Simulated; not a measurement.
# Cooling TeO2 (96 atoms) from the melt by DFT dynamics, part 3 of 5

What local order forms when TeO2 (96 atoms) is quenched by DFT dynamics?

Kohn-Sham DFT, r2SCAN+D3(BJ), PAW (set soft_2), plane waves.

The cell: 64 O and 32 Te. Only the Γ point is sampled, in a cell whose shortest periodic width is 11 Å. Spin–orbit coupling is left out.

So far, density (g/cm³): step 5 (distances and neighbours late in the run) 5.65.

## Step 7: Held at 300 K

A hold at room temperature samples the structure of the quenched cell.

The input, input.yaml:

```yaml
crystal:
  lattice:
    - [11.4474, 0.0, 0.0]
    - [0.0, 11.4474, 0.0]
    - [0.0, 0.0, 11.4474]
  atoms:
    - { symbol: O, position: [0.24223, 0.14999, 0.67869] }
    - { symbol: O, position: [0.15093, 0.75572, 0.9051] }
    - { symbol: O, position: [0.64668, 0.11004, 0.82679] }
    - { symbol: O, position: [0.94491, 0.21016, 0.64582] }
    [... 86 atom lines left out ...]
    - { symbol: Te, position: [0.83017, 0.87904, 0.17431] }
    - { symbol: Te, position: [0.57109, 0.24911, 0.55275] }
    - { symbol: Te, position: [0.62061, 0.40417, 0.82659] }
    - { symbol: Te, position: [0.66983, 0.61276, 0.09688] }
    - { symbol: Te, position: [0.88754, 0.79214, 0.79528] }
    - { symbol: Te, position: [0.36805, 0.13268, 0.03608] }
kpoints:
  mp_grid: { grid: [1, 1, 1] }
hamiltonian:
  xc: r2scan
  dispersion: d3bj
scf:
  occupations: { method: fermi_dirac, width: 0.05 }
output:
  forces: true
md:
  timestep: 2
  n_steps: 900
  ensemble: nvt_nose_hoover
  temperature: 300
  initial_velocities: maxwell_boltzmann
  seed: 9480
```

The run is started by

```
> dft run input.yaml --threads 32 --pin off --max-ram 143360MiB --backend cuda --events-out ev --progress --plain --runs-dir out
```

Numbers of over 12 decimals in the logs are rounded to 6 here.

Output:

```text
[...]
Crystal: 96 atoms, lattice volume = 1500.101 Å³
Basis set: ecut = 500 eV, 38089 PW (Γ), exchange–correlation on 360×360×360 points (64 copies of the dense FFT grid, shifted against one another)
Bands: 544, of which v1, the nominal top of the filled ones, is band 448 counted from 1 (447 counted from 0)
Symmetry: 1 space group operations
k-points: 1
[...]
SCF iter   1: F=—  HF=-260145.252849 eV  |F-HF|=—  |Δ(HF+E_count)|=         —  Δρ=9.90e-3  dr2=2.21e0  dr2_τ=4.75e0  ethr=1.77e-3  ⟨swp⟩=6.0  Hψ=2423  notcnv=0  defer=4
[...]
SCF iter   3: F=—  HF=-260146.657825 eV  |F-HF|=—  |Δ(HF+E_count)|=   2.36e-2  Δρ=2.37e-3  dr2=8.40e-2  dr2_τ=1.02e-2  ethr=4.45e-5  ⟨swp⟩=2.0  Hψ=710  notcnv=0  defer=62
automatic band count: iteration 3 solves 520 bands in place of 544: the levels show a gap, and the empty bands left out lie too high to hold charge; the band table lists the bands solved (type scf.n_extra_bands for more)
SCF iter   4: F=—  HF=-260146.655547 eV  |F-HF|=—  |Δ(HF+E_count)|=   2.28e-3  Δρ=8.95e-4  dr2=1.11e-2  dr2_τ=1.68e-3  ethr=9.38e-6  ⟨swp⟩=2.0  Hψ=710  notcnv=0  defer=62
[...]
SCF iter  11: F=-260146.654742 eV  HF=-260146.654742 eV  |F-HF|=4.44e-8  |Δ(HF+E_count)|=   9.55e-8  Δρ=1.61e-6  dr2=5.06e-8  dr2_τ=3.59e-9  ethr=1.07e-11  ⟨swp⟩=3.0  Hψ=1844  notcnv=0
SCF 1 converged in 11 iterations: F = -260146.654742 eV  dr2 = 5.06e-8
[...]
md step    60: t =   120.00 fs  T =   316.2 K  F+E_penalty+E_count = -260147.13363003 eV  E_kin = 3.882855 eV  conserved = -260142.97181187 eV  (9 SCF iters)
[... from here on, the SCF cycles and remarks between the steps are left out ...]
md step   150: t =   300.00 fs  T =   282.8 K  F+E_penalty+E_count = -260147.59546625 eV  E_kin = 3.472322 eV  conserved = -260142.97429284 eV  (9 SCF iters)
md step   240: t =   480.00 fs  T =   308.7 K  F+E_penalty+E_count = -260147.56524427 eV  E_kin = 3.790603 eV  conserved = -260142.97483623 eV  (9 SCF iters)
md step   330: t =   660.00 fs  T =   253.7 K  F+E_penalty+E_count = -260147.71501179 eV  E_kin = 3.115701 eV  conserved = -260142.97495406 eV  (9 SCF iters)
md step   420: t =   840.00 fs  T =   281.5 K  F+E_penalty+E_count = -260148.12699014 eV  E_kin = 3.456460 eV  conserved = -260142.97693613 eV  (9 SCF iters)
md step   510: t =  1020.00 fs  T =   326.2 K  F+E_penalty+E_count = -260148.49437643 eV  E_kin = 4.005148 eV  conserved = -260142.97982135 eV  (9 SCF iters)
md step   600: t =  1200.00 fs  T =   281.3 K  F+E_penalty+E_count = -260148.40784408 eV  E_kin = 3.454418 eV  conserved = -260142.97761623 eV  (9 SCF iters)
md step   690: t =  1380.00 fs  T =   274.6 K  F+E_penalty+E_count = -260149.01009197 eV  E_kin = 3.372236 eV  conserved = -260142.97893169 eV  (9 SCF iters)
md step   780: t =  1560.00 fs  T =   283.8 K  F+E_penalty+E_count = -260148.43499120 eV  E_kin = 3.484709 eV  conserved = -260142.97701952 eV  (9 SCF iters)
md step   870: t =  1740.00 fs  T =   309.8 K  F+E_penalty+E_count = -260148.65052746 eV  E_kin = 3.804350 eV  conserved = -260142.97674511 eV  (9 SCF iters)
md step   899: t =  1798.00 fs  T =   310.2 K  F+E_penalty+E_count = -260149.02694782 eV  E_kin = 3.808948 eV  conserved = -260142.97783909 eV  (5 SCF iters)
md step   900: t =  1800.00 fs  T =   311.2 K  F+E_penalty+E_count = -260149.05878493 eV  E_kin = 3.821977 eV  conserved = -260142.97786559 eV  (9 SCF iters)
SCF converged after 9 iterations
[...]
Free energy (F): -260149.058785 eV
[...]
Internal energy: -260149.058783 eV  (E = F + TS)
E sigma→0 (E₀):  -260149.058784 eV
Entropy (-TS):   -0.000002 eV (-0.000 meV/atom)
Fermi energy:    9.029243 eV
[...]
--- Forces (eV/Å), atoms counted from 1 ---
[... 96 lines of forces left out ...]
  max |Σ_I F_I| component: 9.66e-5 eV/Å
--- MD trajectory: 900 steps, t = 0.0 → 1800.0 fs ---
[...]
conserved energy: peak-to-peak 1.265e-2 eV (1.318e-4 eV/atom) over 1800.0 fs
```

The job ended after 7.7 min (1 × NVIDIA GB200 with 32 threads of Arm Neoverse V2, shared host; peak memory 1.5 GiB; 28 min of CPU time).

That memory is the host's.

The trajectory, sampled:

```
time (fs)  T (K)  potential (meV/atom)  conserved (meV/atom)
      0.0    300                   0.0                  0.00
    120.0    316                  -5.0                 -0.01
    256.0    314                 -13.5                 -0.05
    360.0    284                  -9.1                 -0.05
    500.0    335                 -12.5                 -0.05
    600.0    294                 -10.9                 -0.05
    720.0    259                 -14.6                 -0.09
    840.0    281                 -15.3                 -0.06
    960.0    295                 -15.0                 -0.04
   1080.0    324                 -19.1                 -0.07
   1200.0    281                 -18.3                 -0.07
   1300.0    254                 -21.8                 -0.07
   1440.0    277                 -22.4                 -0.07
   1542.0    271                 -17.5                 -0.05
   1680.0    327                 -21.9                 -0.06
   1800.0    311                 -25.0                 -0.07
```

Mean square displacement from the first frame to the last: O 0.58 Å², Te 0.39 Å².

Table of mean square displacement by time lag:

```
time lag (fs)  O (Å²)  Te (Å²)
            2  1.7e-4   2.6e-5
           38  0.0334  0.00815
           76  0.0663   0.0257
          114  0.0882   0.0451
          188   0.125   0.0799
          226   0.139   0.0949
          262   0.154    0.107
          300   0.169    0.117
          338   0.182    0.124
          376   0.191    0.129
          412   0.197    0.134
          488   0.218    0.145
          524   0.228    0.150
          562   0.238    0.157
          600   0.248    0.165
          638   0.258    0.174
          674   0.269    0.182
          712   0.282    0.190
          786   0.307    0.209
          824   0.321    0.219
          862   0.333    0.229
          900   0.347    0.240
```

The vibrational density of states has structure finer than the step of the table below, so its rows give means over 50 cm⁻¹, whole bins alone (the curve runs from 0 to 1492 cm⁻¹). Peaks (cm⁻¹: height): O 150.4: 1.02, 277.6: 1.15, 636.1: 0.824; Te 57.8: 2.98.

From 721 steps of 2.0 fs, resolution about 23 cm-1. The vibrational density of states by wavenumber; means over each step; values in 1e-3 per cm⁻¹:

```
wavenumber (cm⁻¹)        O       Te
               50    0.672     2.47
              100    0.796     1.83
              150    0.971     1.21
              200    0.935    0.651
              250     1.09    0.339
              300     1.13    0.223
              350    0.991    0.139
              400    0.722   0.0785
              450    0.550   0.0470
              500    0.502   0.0334
              550    0.541   0.0458
              600    0.711   0.0594
              650    0.746   0.0530
              700    0.650   0.0470
              750    0.506   0.0411
              800    0.305   0.0262
              850    0.128   0.0105
              900   0.0181  0.00161
              950  0.00631   5.6e-4
             1000  0.00448   3.9e-4
             1050  0.00288   2.3e-4
             1100  0.00232   2.0e-4
             1150  0.00184   1.9e-4
             1200  0.00160   1.7e-4
             1250  0.00120   1.5e-4
             1300   8.8e-4   1.2e-4
             1350   8.1e-4   1.1e-4
             1400   6.4e-4   8.9e-5
             1450   4.4e-4   5.7e-5
```

Over the second half of 1800 fs the temperature averages 295 K with swings of 24 K r.m.s. The conserved energy stays within 0.13 meV/atom, peak to peak. From first frame to last O has the largest mean square displacement, 0.58 Å² at the end; the farthest move is 2.13 Å. The most distinct maxima of the vibrational density of states (O) lie at 150, 278 and 636 cm⁻¹, the highest at 278 cm⁻¹. The count of bonds goes from 124 in the first frame to 128 in the last, by one set of cutoffs: 11 pairs passed out of them and 15 came within. The run spans 1.80 ps, short against slow rearrangements.

## Step 8: Structure statistics late in the run

The g(r) is a mean over the second half; what follows it is taken at the last frame.

Density 5.65 g/cm³, 15.63 Å³ an atom.

Mean of 14 frames. Pair distribution functions g(r), in bins of 0.2 Å:

```
r (Å)  total   O-O  O-Te  Te-Te
 1.40   0.06  0.13  0.00   0.00
 1.60   0.00  0.01  0.00   0.00
 1.80   1.19  0.00  2.68   0.00
 2.00   1.98  0.00  4.46   0.00
 2.20   0.64  0.00  1.43   0.00
 2.40   0.33  0.25  0.49   0.00
 2.60   1.06  1.85  0.55   0.00
 2.80   1.55  2.81  0.68   0.03
 3.00   1.17  1.83  0.78   0.10
 3.20   0.86  1.08  0.64   0.82
 3.40   0.82  0.71  0.74   1.52
 3.60   0.93  0.68  0.76   2.62
 3.80   0.90  0.60  0.91   2.02
 4.00   0.87  0.64  0.96   1.39
 4.20   0.96  0.83  1.02   1.25
 4.40   1.07  0.90  1.24   1.05
 4.60   1.18  1.09  1.33   0.91
 4.80   1.11  1.15  1.11   0.96
 5.00   1.04  1.22  0.88   0.89
 5.20   1.01  1.11  0.91   0.95
 5.40   1.06  1.14  1.04   0.81
 5.60   1.02  1.02  1.10   0.69
```

Bonds by pair of elements; cutoffs follow the first minimum of g(r), held within bounds set by covalent radii, and pairs that aren't listed don't count as bonded:

```
pair A-B  cutoff (Å)  bonds  mean length (Å)  spread (Å)  shortest (Å)  B about A  A about B
     O-O        1.49      1             1.44           0          1.44      0.031      0.031
    O-Te        2.48    127             2.03       0.169          1.77       1.98       3.97
```

How many atoms have how many bonded neighbours:

```
element  mean  1   2  3   4  5
      O  2.02  5  53  6   0  0
     Te  3.97  0   0  8  17  7
```

Rings of the network by King's shortest-path rule, up to 12 atoms, one path for each pair of neighbours; H, halogens, alkali and alkaline-earth atoms are left out, and the last column divides by all other atoms, bonded or not:

```
ring size (atoms)  rings  per network atom
                4      7             0.073
                5      1              0.01
                6      8             0.083
                8      8             0.083
               10      6             0.062
               12     12             0.125
```

First main peaks of g(r), for some of the pairs, lie near 2.8 Å (O-O), 1.9 Å (O-Te) and 3.7 Å (Te-Te). Counting bonds as in the table, 83 % of O atoms have 2 and 53 % of Te atoms have 4 bonded neighbours. 1 O–O bond of about 1.44 Å is present, a peroxide length; random starts, short melts and fast quenches favour such defects. Rings of 12 atoms are the most common (29 % of those counted); sizes run from 4 to 12, where the search stops.

## Step 9: Cell and atoms relaxed

The cell is relaxed with the atoms, since the starting lattice needn't suit this functional.

The input, input.yaml:

```yaml
crystal:
  lattice:
    - [11.4474, 0.0, 0.0]
    - [0.0, 11.4474, 0.0]
    - [0.0, 0.0, 11.4474]
  atoms:
    - { symbol: O, position: [0.2109, 0.11817, 0.69956] }
    - { symbol: O, position: [0.11214, 0.80637, 0.89908] }
    - { symbol: O, position: [0.65349, 0.1014, 0.83926] }
    - { symbol: O, position: [0.95652, 0.23659, 0.66917] }
    [... 86 atom lines left out ...]
    - { symbol: Te, position: [0.80378, 0.94712, 0.14285] }
    - { symbol: Te, position: [0.59672, 0.22948, 0.55318] }
    - { symbol: Te, position: [0.62063, 0.40626, 0.82445] }
    - { symbol: Te, position: [0.68151, 0.59837, 0.11147] }
    - { symbol: Te, position: [0.92857, 0.78712, 0.80318] }
    - { symbol: Te, position: [0.36388, 0.15189, 0.04652] }
kpoints:
  mp_grid: { grid: [1, 1, 1] }
hamiltonian:
  xc: r2scan
  dispersion: d3bj
scf:
  occupations: { method: fermi_dirac, width: 0.05 }
output:
  forces: true
relax:
  f_tol: 0.05
  max_steps: 150
  cell: {}
```

Output:

```text
[...]
Crystal: 96 atoms, lattice volume = 1500.101 Å³
Basis set: ecut = 500 eV, 38089 PW (Γ), exchange–correlation on 360×360×360 points (64 copies of the dense FFT grid, shifted against one another)
Bands: 544, of which v1, the nominal top of the filled ones, is band 448 counted from 1 (447 counted from 0)
Symmetry: 1 space group operations
[...]
k-points: 1
[...]
SCF iter   1: F=—  HF=-260147.693544 eV  |F-HF|=—  |Δ(HF+E_count)|=         —  Δρ=9.80e-3  dr2=2.15e0  dr2_τ=4.67e0  ethr=1.77e-3  ⟨swp⟩=6.0  Hψ=2397  notcnv=0  defer=3
[...]
SCF iter   4: F=—  HF=-260149.050598 eV  |F-HF|=—  |Δ(HF+E_count)|=   1.27e-2  Δρ=8.52e-4  dr2=1.02e-2  dr2_τ=1.59e-3  ethr=9.26e-6  ⟨swp⟩=2.0  Hψ=719  notcnv=0  defer=60
[...]
SCF iter  11: F=-260149.058812 eV  HF=-260149.058812 eV  |F-HF|=2.25e-8  |Δ(HF+E_count)|=   5.62e-8  Δρ=1.44e-6  dr2=3.64e-8  dr2_τ=2.57e-9  ethr=1.12e-11  ⟨swp⟩=4.0  Hψ=1628  notcnv=0
SCF 1 converged in 11 iterations: F = -260149.058812 eV  dr2 = 3.64e-8
[...]
relax step   1: F+E_penalty+E_count = -260149.05881202 eV  Δ(F+E_penalty+E_count) = +0.000e0 eV  max|allowed force component| = 2.643e0 eV/Å  Δτ_max = 0.0000 Å  P = +1.224 GPa  Ω = 1500.101 Å³  (11 SCF iters, dr2 threshold 1.00e-7 eV, accepted)
[... from here on, the SCF cycles and remarks between the steps are left out ...]
relax step   4: F+E_penalty+E_count = -260152.89253344 eV  Δ(F+E_penalty+E_count) = -3.637e-1 eV  max|allowed force component| = 3.217e-1 eV/Å  Δτ_max = 0.2000 Å  P = -0.021 GPa  Ω = 1541.686 Å³  energy of the carried Pulay correction = -1.852e-2 eV  (9 SCF iters, dr2 threshold 9.60e-6 eV, accepted)
relax step   7: F+E_penalty+E_count = -260153.07798032 eV  Δ(F+E_penalty+E_count) = -8.527e-2 eV  max|allowed force component| = 1.493e-1 eV/Å  Δτ_max = 0.0973 Å  P = -0.003 GPa  Ω = 1543.052 Å³  energy of the carried Pulay correction = -1.912e-2 eV  (14 SCF iters, accepted)
relax step  10: F+E_penalty+E_count = -260153.13387990 eV  Δ(F+E_penalty+E_count) = -1.852e-2 eV  max|allowed force component| = 1.442e-1 eV/Å  Δτ_max = 0.0644 Å  P = -0.055 GPa  Ω = 1540.193 Å³  energy of the carried Pulay correction = -1.787e-2 eV  (9 SCF iters, dr2 threshold 9.26e-7 eV, accepted)
relax step  13: F+E_penalty+E_count = -260153.16782181 eV  Δ(F+E_penalty+E_count) = -1.065e-2 eV  max|allowed force component| = 9.930e-2 eV/Å  Δτ_max = 0.0222 Å  P = +0.022 GPa  Ω = 1539.289 Å³  energy of the carried Pulay correction = -1.747e-2 eV  (8 SCF iters, dr2 threshold 4.25e-7 eV, accepted)
relax step  16: F+E_penalty+E_count = -260153.18459839 eV  Δ(F+E_penalty+E_count) = -3.208e-3 eV  max|allowed force component| = 5.541e-2 eV/Å  Δτ_max = 0.0161 Å  P = +0.007 GPa  Ω = 1540.986 Å³  energy of the carried Pulay correction = -1.822e-2 eV  (8 SCF iters, dr2 threshold 1.78e-7 eV, accepted)
relax step  17: F+E_penalty+E_count = -260153.18694387 eV  Δ(F+E_penalty+E_count) = -2.345e-3 eV  max|allowed force component| = 3.825e-2 eV/Å  Δτ_max = 0.0122 Å  P = -0.008 GPa  Ω = 1541.029 Å³  energy of the carried Pulay correction = -1.824e-2 eV  (7 SCF iters, dr2 threshold 1.92e-7 eV, accepted)
relax step  18: F+E_penalty+E_count = -260153.20354953 eV  Δ(F+E_penalty+E_count) = -1.661e-2 eV  max|allowed force component| = 3.859e-2 eV/Å  Δτ_max = 0.0000 Å  P = -0.009 GPa  Ω = 1541.029 Å³  stress off target by 2.75e-2 GPa  SCF on the basis re-selected at this cell (its energy is not comparable with the rows above)  (7 SCF iters)
basis re-selected at this cell: Δ(F+E_penalty+E_count) = -1.661e-2 eV, ΔP = -0.001 GPa vs the last step (what re-selecting the basis moved, of the pressure what is left beyond the Pulay correction that the steps carried, after the strain that the cell walked since its last selection, [...]
SCF converged after 7 iterations
Free energy (F): -260153.203550 eV
[...]
Internal energy: -260153.203549 eV  (E = F + TS)
E sigma→0 (E₀):  -260153.203550 eV
Entropy (-TS):   -0.000000 eV (-0.000 meV/atom)
Fermi energy:    8.632618 eV
[...]
--- Forces (eV/Å), atoms counted from 1 ---
[... 96 lines of forces left out ...]
  max |Σ_I F_I| component: 4.79e-5 eV/Å
--- Stress (GPa, compression-positive) ---
       -0.008209       0.002951       0.016393
        0.002951      -0.003756       0.002087
        0.016395       0.002086      -0.013610
  P = ⅓ Tr σ = -0.0085 GPa (-0.085 kbar)
--- Band table (eV) ---
[... left out ...]
--- Relaxed structure (17 steps of the walk, 16 accepted, 1 SCFs on fresh bases) ---
  F+E_penalty+E_count = -260153.20354953 eV   max|allowed force component| = 3.859e-2 eV/Å   (the final SCF, on the basis selected at the relaxed cell)
  cell:  # Å, volume = 1541.0295 Å³
    - [11.491960, 0.061152, 0.016752]
    - [0.061152, 11.543896, -0.320685]
    - [0.016752, -0.320685, 11.625476]
  atoms:
[... 96 atom lines left out ...]
```

Wall time 18 s (1 × NVIDIA GB200 with 32 threads); peak memory 1.6 GiB; 96 s of CPU time.

That memory is the host's.

The program notes that the band table was not solved further than the SCF left it.

The steps of the relaxation:

```
step  energy less that of the first step (eV)  largest force component (eV/Å)  pressure (GPa)  volume (Å³)
   1                                   0.0000                          2.6430            1.22      1500.10
   2                                  -2.7370                          0.9075           -0.58      1539.18
   3                                  -3.4701                          0.4730           -0.47      1542.54
   4                                  -3.8337                          0.3217           -0.02      1541.69
   5                                  -3.9339                          0.2130            0.04      1542.66
   6                                  -3.7272                          0.6400            0.06      1542.95
   7                                  -4.0192                          0.1493            0.00      1543.05
   8                                  -4.0403                          0.1724            0.04      1540.87
   9                                  -4.0565                          0.1217           -0.04      1541.03
  10                                  -4.0751                          0.1442           -0.05      1540.19
  11                                  -4.0868                          0.1315           -0.01      1538.77
  12                                  -4.0984                          0.0825            0.02      1538.81
  13                                  -4.1090                          0.0993            0.02      1539.29
  14                                  -4.1172                          0.0616            0.02      1539.98
  15                                  -4.1226                          0.0534           -0.01      1540.88
  16                                  -4.1258                          0.0554            0.01      1540.99
  17                                  -4.1281                          0.0383           -0.01      1541.03
 18*                                  -4.1447                          0.0386           -0.01      1541.03
```

Relaxation steps marked * repeat the geometry before them on a plane-wave basis chosen anew for their cell, so energy and pressure can jump there. Relaxation step 6 was tried and not accepted.

```
     cell as run  before   after  change
           a (Å)  11.447  11.492  +0.4 %
           b (Å)  11.447  11.549  +0.9 %
           c (Å)  11.447  11.630  +1.6 %
           α (°)   90.00   93.17  +3.5 %
           β (°)   90.00   89.84  -0.2 %
           γ (°)   90.00   89.39  -0.7 %
volume (Å³/atom)   15.63   16.05  +2.7 %
```

The atoms that moved most (Å, as changes of fractional coordinates times the final cell):

```
atom      dx      dy      dz  length
 O44   0.201   0.531   0.142   0.585
Te80   0.250   0.461  -0.110   0.536
 O33   0.269  -0.179   0.360   0.484
 O13  -0.061   0.447   0.051   0.454
  O8  -0.432   0.051  -0.003   0.435
Te90  -0.114  -0.333  -0.245   0.429
 O53  -0.252   0.236   0.251   0.427
Te92  -0.381  -0.089   0.161   0.423
```

The relaxation changed the energy by -43.2 meV/atom, and atoms moved by 0.26 Å r.m.s., 0.58 Å at most.

[end of part 3 of 5]

[Logs are printed without paths, hosts, clocks, repeated set-up lines and the standing remarks that a program may print on its own settings, such as how far it seeks lower states.]

[Hosts, paths, dates, database ids (printed as entryN), source tags and the programs' standing remarks are cut or masked in the printed files.]
